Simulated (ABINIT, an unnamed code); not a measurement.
# Phonons of GeBr2 (Fm-3m) against volume, part 5 of 6

Aim: how the phonons of GeBr2 (Fm-3m) shift with volume.

ABINIT 10.8.3; DFT LDA, scalar-relativistic, plane waves, HGH norm-conserving pseudopotentials.

So far, highest frequency (cm⁻¹): step 8 (dispersion) 167; step 13 (cell volume -2.0 %) 172.

The structure was built from a prototype and need not be the compound's stable phase.

## Step 16: Linear response at Γ, volume × 1.02

The derivative of the wavefunctions by k comes first, since the response to a field is built on it; then the field and the displacements that symmetry doesn't supply are solved at q = 0.

It reads the wavefunctions written in step 15.

Input file dfpt_gamma.abi:

```
ndtset 2

# common to the responses
getwfk_filepath "gso_WFK"
kptopt 2
nqpt 1
qpt 0.0 0.0 0.0
asr 0
chneut 0

# d/dk
rfelfd1 2
rfdir1 1 1 1
iscf1 -3
tolwfr1 1.0d-20

# displacements, field
rfphon2 1
rfatpol2 1 3
rfdir2 1 1 1
rfelfd2 3
getddk2 1
tolvrs2 1.0d-10
prtwf2 0

# basis, mesh and filling
ecut 20.0
ixc 7
ngkpt 6 6 6
nshiftk 1
shiftk 0.0 0.0 0.0
istwfk *1
occopt 1
nband 9
nstep 100
diemac 9.0
prtebands 0
prtgsr 0
useylm 1

# cell and atoms
acell 9.114888048 9.114888048 9.114888048
rprim 
    0.0 0.7071067812 0.7071067812
    0.7071067812 0.0 0.7071067812
    0.7071067812 0.7071067812 0.0
ntypat 2
znucl 32 35
natom 3
typat 1 2 2
xred 
    0.0 0.0 0.0
    0.25 0.25 0.25
    0.75 0.75 0.75
pp_dirpath "./pseudo"
pseudos "Ge.hgh, Br.hgh"
```

Run with:

```
$ OMP_NUM_THREADS=1 mpirun -n 4 abinit dfpt_gamma.abi > dfpt_gamma.log
```

Numbers of over 12 decimals in the logs are rounded to 6 here.

dfpt_gamma.abo, the main output file:

```text
[banners, grids, parts of the stress and lines that vanish by symmetry left out]
- input  file    -> dfpt_gamma.abi
- output file    -> dfpt_gamma.abo
- root for input  files -> dfpt_gammai
[...]
DATASET    1 : space group Fm -3 m (#225); Bravais cF (face-center cubic)
[...]
nfft =       64000          nkpt =         112
[...]
DATASET    2 : space group Fm -3 m (#225); Bravais cF (face-center cubic)
[...]
nfft =       64000          nkpt =         112
[...]
== DATASET  1 ==================================================================
[...]
cutoff_energies: {ecut:  20.0, pawecutdg:  -1.0, }
[...]
Exchange-correlation functional for the present dataset will be:
  LDA: Perdew-Wang 92 LSD fit to Ceperley-Alder data - ixc=7
[...]
- 35.00000   7.00000     10605                znucl, zion, pspdat
[...]
Perturbation : derivative vs k along direction   1
[...]
Phonon energies in Hartree :
[...]
Phonon frequencies in cm-1    :
- -4.740989E+01 -4.740989E+01 -4.740989E+01  2.174390E+00  2.174390E+00
-  2.174390E+00  1.286079E+02  1.286079E+02  1.286079E+02
  Phonon at Gamma, with non-analyticity in the
[...]
Phonon energies in Hartree :
[...]
Phonon frequencies in cm-1    :
- -4.740989E+01 -4.740989E+01  2.172321E+00  2.174390E+00  2.174390E+00
-  1.286079E+02  1.286079E+02  1.286079E+02  1.633087E+02
  Phonon at Gamma, with non-analyticity in the
[...]
Phonon energies in Hartree :
[...]
Phonon frequencies in cm-1    :
- -4.740989E+01 -4.740989E+01  2.172320E+00  2.174390E+00  2.174390E+00
-  1.286079E+02  1.286079E+02  1.286079E+02  1.633087E+02
  Phonon at Gamma, with non-analyticity in the
[...]
Phonon energies in Hartree :
[...]
Phonon frequencies in cm-1    :
- -4.740989E+01 -4.740989E+01  2.172320E+00  2.174390E+00  2.174390E+00
-  1.286079E+02  1.286079E+02  1.286079E+02  1.633087E+02
[...]
fcart2     0.0000000000E+00  0.0000000000E+00  0.0000000000E+00
           strten2     0.0000000000E+00  0.0000000000E+00  0.0000000000E+00
================================================================================
```

This step gave:

- miss of the charge sum rule: 0.01009 e
- largest acoustic frequency at the zone centre before the sum rule: 2.17 cm⁻¹
- highest optical zone-centre mode (no LO-TO term): 128.6 cm⁻¹
- lowest optical zone-centre mode: -47.41 cm⁻¹
- mean high-frequency dielectric constant: 8.238
- largest Born charge in size (third of the trace): 4.376 e

Born charge (rows field, columns displacement), before the sum rule (e), principal values of the symmetric part by kind of site:

```
atom  atoms with these values    low  middle   high   mean
 Ge1                        1   4.38    4.38   4.38   4.38
 Br2                        2  -2.19   -2.19  -2.19  -2.19
```

In full for Ge1:

```
4.38 0.00 0.00
0.00 4.38 0.00
0.00 0.00 4.38
```

## Step 17: Phonons on a q mesh, volume × 1.02

Linear response treats each wavevector in the unit cell, with no supercell; the 2×2×2 mesh fixes the range of the force constants to be had.

Input file dfpt_q.abi:

```
ndtset 2

# wavevectors
qpt1 0.5 0.0 0.0
qpt2 0.5 0.5 0.0

# displacements
getwfk_filepath "gso_WFK"
getwfq_filepath "gso_WFK"
kptopt 3
nqpt 1
rfphon 1
rfatpol 1 3
rfdir 1 1 1
tolvrs 1.0d-10
prtwf 0

# basis, mesh and filling
ecut 20.0
ixc 7
ngkpt 6 6 6
nshiftk 1
shiftk 0.0 0.0 0.0
istwfk *1
occopt 1
nband 9
nstep 100
diemac 9.0
prtebands 0
prtgsr 0
useylm 1

# cell and atoms
acell 9.114888048 9.114888048 9.114888048
rprim 
    0.0 0.7071067812 0.7071067812
    0.7071067812 0.0 0.7071067812
    0.7071067812 0.7071067812 0.0
ntypat 2
znucl 32 35
natom 3
typat 1 2 2
xred 
    0.0 0.0 0.0
    0.25 0.25 0.25
    0.75 0.75 0.75
pp_dirpath "./pseudo"
pseudos "Ge.hgh, Br.hgh"
```

Run with:

```
$ OMP_NUM_THREADS=1 mpirun -n 4 abinit dfpt_q.abi > dfpt_q.log
```

dfpt_q.abo, the main output file:

```text
[banners, grids, parts of the stress and lines that vanish by symmetry left out]
- input  file    -> dfpt_q.abi
- output file    -> dfpt_q.abo
- root for input  files -> dfpt_qi
[...]
DATASET    1 : space group Fm -3 m (#225); Bravais cF (face-center cubic)
[...]
nfft =       64000          nkpt =         216
[...]
DATASET    2 : space group Fm -3 m (#225); Bravais cF (face-center cubic)
[...]
nfft =       64000          nkpt =         216
[...]
== DATASET  1 ==================================================================
[...]
cutoff_energies: {ecut:  20.0, pawecutdg:  -1.0, }
[...]
Exchange-correlation functional for the present dataset will be:
  LDA: Perdew-Wang 92 LSD fit to Ceperley-Alder data - ixc=7
[...]
Perturbation : displacement of atom   1   along direction   1
[...]
-ETOT  1   314.57612273656      1.502E+02 8.795E-01 2.910E+06
 ETOT  2   44.771782004360     -2.698E+02 6.674E-01 2.598E+05
[...]
LDA: Perdew-Wang 92 LSD fit to Ceperley-Alder data - ixc=7
[...]
Perturbation : displacement of atom   1   along direction   1
[...]
-ETOT  1   137.61075637650     -2.043E+01 9.826E-01 9.272E+05
[...]
At SCF step   12       vres2   =  1.28E-12 < tolvrs=  1.00E-10 =>converged.
[...]
Perturbation : displacement of atom   2   along direction   1
[...]
-ETOT  1   1044.1634344375      2.914E+02 2.186E+00 6.546E+06
[...]
ETOT 13   1.993866      6.253E-12 1.168E-14 7.024E-10
 ETOT 14   1.993866     -7.731E-12 8.246E-16 5.677E-11
 At SCF step   14       vres2   =  5.68E-11 < tolvrs=  1.00E-10 =>converged.
[...]
Phonon wavevector (reduced coordinates) :  0.50000  0.50000  0.00000
 Phonon energies in Hartree :
[...]
Phonon frequencies in cm-1    :
- -7.448765E+01 -7.448765E+01 -5.518332E+01 -1.919183E+01 -1.919183E+01
-  1.149858E+02  1.149858E+02  1.491222E+02  1.497888E+02
[...]
strten1     0.0000000000E+00  0.0000000000E+00  0.0000000000E+00
           strten2     0.0000000000E+00  0.0000000000E+00  0.0000000000E+00
================================================================================
```

Read from the output:

- lowest mode on the q mesh (acoustic ones at the zone centre apart): -74.49 cm⁻¹

Frequencies (cm⁻¹) before the sum rule at the irreducible wavevectors but Γ, which is solved apart; negative means imaginary. Frequencies by wavevector:

```
q (fractions)  star  mode 1  mode 2  mode 3  mode 4  mode 5  mode 6  mode 7  mode 8  mode 9
      0.5 0 0     4  -66.36  -66.36   67.58   78.96   78.96   106.6   106.6   115.6   119.2
    0.5 0.5 0     3  -74.49  -74.49  -55.18  -19.19  -19.19     115     115   149.1   149.8
```

## Step 18: Dispersion, volume × 1.02

anaddb transforms the dynamical matrices to force constants, with the dipole-dipole part treated apart, and back along the path; points of the mesh come back as solved, but for the sum rule and, in polar crystals, the LO-TO term at Γ; the rest is interpolation.

Input file anaddb.abi:

```
ddb_filepath "all_DDB"
output_file "anaddb.abo"
outdata_prefix "anaddb"
ifcflag 1
ngqpt 2 2 2
nqshft 1
q1shft 0.0 0.0 0.0
asr 1
chneut 1
dipdip 1
dipquad 0
quadquad 0
enunit 0
eivec 0
nph1l 62
qph1l 
    5.0d-06 0.0 5.0d-06 1.0
    0.05 0.0 0.05 1.0
    0.1 0.0 0.1 1.0
    0.15 0.0 0.15 1.0
    0.2 0.0 0.2 1.0
    0.25 0.0 0.25 1.0
    0.3 0.0 0.3 1.0
    0.35 0.0 0.35 1.0
    0.4 0.0 0.4 1.0
    0.45 0.0 0.45 1.0
    0.5 0.0 0.5 1.0
    0.5125 0.025 0.5125 1.0
    0.525 0.05 0.525 1.0
    0.5375 0.075 0.5375 1.0
    0.55 0.1 0.55 1.0
    0.5625 0.125 0.5625 1.0
    0.575 0.15 0.575 1.0
    0.5875 0.175 0.5875 1.0
    0.6 0.2 0.6 1.0
    0.6125 0.225 0.6125 1.0
    0.625 0.25 0.625 1.0
    0.375 0.375 0.75 1.0
    0.3375 0.3375 0.675 1.0
    0.3 0.3 0.6 1.0
    0.2625 0.2625 0.525 1.0
    0.225 0.225 0.45 1.0
    0.1875 0.1875 0.375 1.0
    0.15 0.15 0.3 1.0
    0.1125 0.1125 0.225 1.0
    0.075 0.075 0.15 1.0
    0.0375 0.0375 0.075 1.0
    5.0d-06 5.0d-06 5.0d-06 1.0
    0.05 0.05 0.05 1.0
    0.1 0.1 0.1 1.0
    0.15 0.15 0.15 1.0
    0.2 0.2 0.2 1.0
    0.25 0.25 0.25 1.0
    0.3 0.3 0.3 1.0
    0.35 0.35 0.35 1.0
    0.4 0.4 0.4 1.0
    0.45 0.45 0.45 1.0
    0.5 0.5 0.5 1.0
    0.5 0.475 0.525 1.0
    0.5 0.45 0.55 1.0
    0.5 0.425 0.575 1.0
    0.5 0.4 0.6 1.0
    0.5 0.375 0.625 1.0
    0.5 0.35 0.65 1.0
    0.5 0.325 0.675 1.0
    0.5 0.3 0.7 1.0
    0.5 0.275 0.725 1.0
    0.5 0.25 0.75 1.0
    0.5 0.225 0.725 1.0
    0.5 0.2 0.7 1.0
    0.5 0.175 0.675 1.0
    0.5 0.15 0.65 1.0
    0.5 0.125 0.625 1.0
    0.5 0.1 0.6 1.0
    0.5 0.075 0.575 1.0
    0.5 0.05 0.55 1.0
    0.5 0.025 0.525 1.0
    0.5 0.0 0.5 1.0
```

Input file mrgddb.in:

```
all_DDB
merged
3
dfpt_gammao_DS2_DDB
dfpt_qo_DS1_DDB
dfpt_qo_DS2_DDB
```

Run with:

```
$ mrgddb < mrgddb.in > mrgddb.log
$ OMP_NUM_THREADS=1 anaddb anaddb.abi > anaddb.log
```

anaddb.abo, the main output file:

```text
[banners, grids, parts of the stress and lines that vanish by symmetry left out]
-outvars_anaddb: echo values of input variables ----------------------

 Flags :
[...]
Dielectric Tensor and Effective Charges
[...]
Effective charge tensors after
[...]
Phonon wavevector (reduced coordinates) :  0.00001  0.00000  0.00001
 Phonon energies in Hartree :
[...]
Phonon frequencies in cm-1    :
- -4.744334E+01 -4.744334E+01  0.000000E+00  0.000000E+00  2.279087E-03
-  1.285845E+02  1.285845E+02  1.285845E+02  1.633074E+02
[...]
Phonon wavevector (reduced coordinates) :  0.05000  0.00000  0.05000
 Phonon energies in Hartree :
[...]
Phonon frequencies in cm-1    :
- -4.924319E+01 -4.924319E+01  5.430718E+00  5.430718E+00  2.180737E+01
-  1.268877E+02  1.283874E+02  1.283874E+02  1.630490E+02
[...]
Phonon wavevector (reduced coordinates) :  0.10000  0.00000  0.10000
 Phonon energies in Hartree :
[...]
Phonon frequencies in cm-1    :
[...]
Phonon wavevector (reduced coordinates) :  0.50000  0.40000  0.60000
 Phonon energies in Hartree :
[...]
Phonon frequencies in cm-1    :
- -6.693350E+01 -3.920941E+01  5.570504E+01  6.254120E+01  6.865737E+01
-  9.672712E+01  1.023137E+02  1.225495E+02  1.301715E+02
  Phonon wavevector (reduced coordinates) :  0.50000  0.37500  0.62500
 Phonon energies in Hartree :
[...]
Phonon frequencies in cm-1    :
- -6.809253E+01 -2.728187E+01  4.532243E+01  5.891561E+01  6.633855E+01
-  9.656433E+01  9.987771E+01  1.253316E+02  1.323258E+02
  Phonon wavevector (reduced coordinates) :  0.50000  0.35000  0.65000
 Phonon energies in Hartree :
[...]
Phonon frequencies in cm-1    :
[...]
Phonon wavevector (reduced coordinates) :  0.50000  0.02500  0.52500
 Phonon energies in Hartree :
[...]
Phonon frequencies in cm-1    :
- -7.454741E+01 -7.365034E+01 -5.499497E+01 -1.948817E+01 -1.687814E+01
-  1.147011E+02  1.152346E+02  1.484479E+02  1.496081E+02
  Phonon wavevector (reduced coordinates) :  0.50000  0.00000  0.50000
 Phonon energies in Hartree :
[...]
Phonon frequencies in cm-1    :
- -7.450102E+01 -7.450102E+01 -5.523782E+01 -1.934799E+01 -1.934799E+01
-  1.149601E+02  1.149601E+02  1.491159E+02  1.497687E+02
-
```

Read from the output:

| Quantity | Value |
| --- | --- |
| lowest frequency on the path | -76.38 cm⁻¹ |

Anaddb, dipole-dipole term. The phonon branches at the labelled points (cm⁻¹):

```
    point  branch 1  branch 2  branch 3  branch 4  branch 5  branch 6  branch 7  branch 8  branch 9
        Γ       -47       -47         0         0         0       129       129       129       163
  halfway       -72       -72        23        23        85        98       123       123       160
        X       -74       -74       -55       -19       -19       115       115       149       150
  halfway       -73       -66       -52        12        12       114       116       141       148
        U       -68       -44       -36        40        41       112       117       118       143
jump to K       -68       -44       -36        40        41       112       117       118       143
  halfway       -63       -49        30        67        78       103       105       126       142
        Γ       -47       -47         0         0         0       129       129       129       163
  halfway       -56       -56        51        56        56       117       117       118       145
        L       -66       -66        68        79        79       107       107       116       119
  halfway       -68       -27        45        59        66        97       100       125       132
        W       -76       -38       -33        64        64        99        99       133       137
  halfway       -75       -50       -50       -23        41       109       121       133       146
        X       -74       -74       -55       -19       -19       115       115       149       150
```

The phonon branches as a text plot (rows in cm⁻¹):

```
    158 |************             *********
    148 |           ******       *         **                ****
    138 |         **   *  *******            *         ****** *
    128 |******  *      **     ************   **   ***********
    118 |  *   ****************   **       ***********      * ***
    108 |   *   *        ****   **            *******      * **
     98 |    ***           * ****                  **********
     88 |      *            ****
     78 |    **              ** *              *****
     68 |       *           ******           ***************
     58 |   *              **    *          ***     *****  **
     48 |                  * **   **       **         *      *
     38 |  *     *       **    *    *     **
     28 |               *  *    **  *     *            *      *
     18 | * ******                ** *   *                  *
      8 | **           *            **  *               *
     -1 |*        **                  **                       *
    -11 |
    -21 |           ***                                *     ****
    -31 |         **      *                           * ******
    -41 |                ******                      *   ****
    -51 |***        *****    ****************       *        ****
    -61 |   *          **  **   ****         ********         *
    -71 |    **************                          ************
         Γ           X  U|K            Γ         L        W     X
```

## Step 19: Sums over the zone, volume × 1.02

Sums over the zone need many more wavevectors than were solved, so the interpolation is sampled on a dense mesh.

Input file anaddb.abi:

```
ddb_filepath "all_DDB"
output_file "anaddb.abo"
outdata_prefix "anaddb"
ifcflag 1
ngqpt 2 2 2
nqshft 1
q1shft 0.0 0.0 0.0
asr 1
chneut 1
dipdip 1
dipquad 0
quadquad 0
prtdos 2
ng2qpt 11 11 11
dosdeltae 4.5563e-06
ntemper 11
temperinc 100.0
tempermin 0.0
```

Run with:

```
$ OMP_NUM_THREADS=1 anaddb anaddb.abi > anaddb.log
```

anaddb.abo, the main output file:

```text
[banners, grids, parts of the stress and lines that vanish by symmetry left out]
-outvars_anaddb: echo values of input variables ----------------------

 Flags :
[...]
Phonon DOS information :
[...]
Dielectric Tensor and Effective Charges
[...]
Effective charge tensors after
[...]
-Debye temperature from DOS:     0.9466401023E+01 (K)

-
```

This step gave:

```
share of modes beyond 3i cm⁻¹ on the dense interpolated mesh : 0.2441
```

The phonon density of states has structure finer than the step of the table below, so its rows give means over 10 cm⁻¹, whole bins alone (the curve runs from -104 to 180 cm⁻¹). Peaks (cm⁻¹: height): -66.5: 0.103, 65.5: 0.0736, 103.5: 0.0960, 124.5: 0.157, 136.5: 0.0732.

Tetrahedra. The phonon density of states by wavenumber; means over each step:

wavenumber (cm⁻¹), phonon density of states (1/cm⁻¹/cell) and a bar:
```
      -90      0.000 
      -80      0.002 #
      -70      0.077 ######################
      -60      0.053 ###############
      -50      0.037 ###########
      -40      0.029 ########
      -30      0.009 ###
      -20      0.004 #
      -10      0.006 ##
        0      0.007 ##
       10      0.009 ###
       20      0.018 #####
       30      0.036 ##########
       40      0.043 ############
       50      0.045 #############
       60      0.054 ###############
       70      0.045 #############
       80      0.023 #######
       90      0.010 ###
      100      0.077 ######################
      110      0.074 #####################
      120      0.105 ##############################
      130      0.053 ###############
      140      0.051 ###############
      150      0.025 #######
      160      0.005 ##
      170      0.000
```

(Part 5 of 6 ends here.)

[Host names and launcher messages were left out of these logs when they were recorded.]

[Logs are printed without paths, hosts, clocks, repeated set-up lines and the standing remarks that a program may print on its own settings, such as how far it seeks lower states.]

[Hosts, paths, dates, database ids (printed as entryN), source tags and the programs' standing remarks are cut or masked in the printed files.]
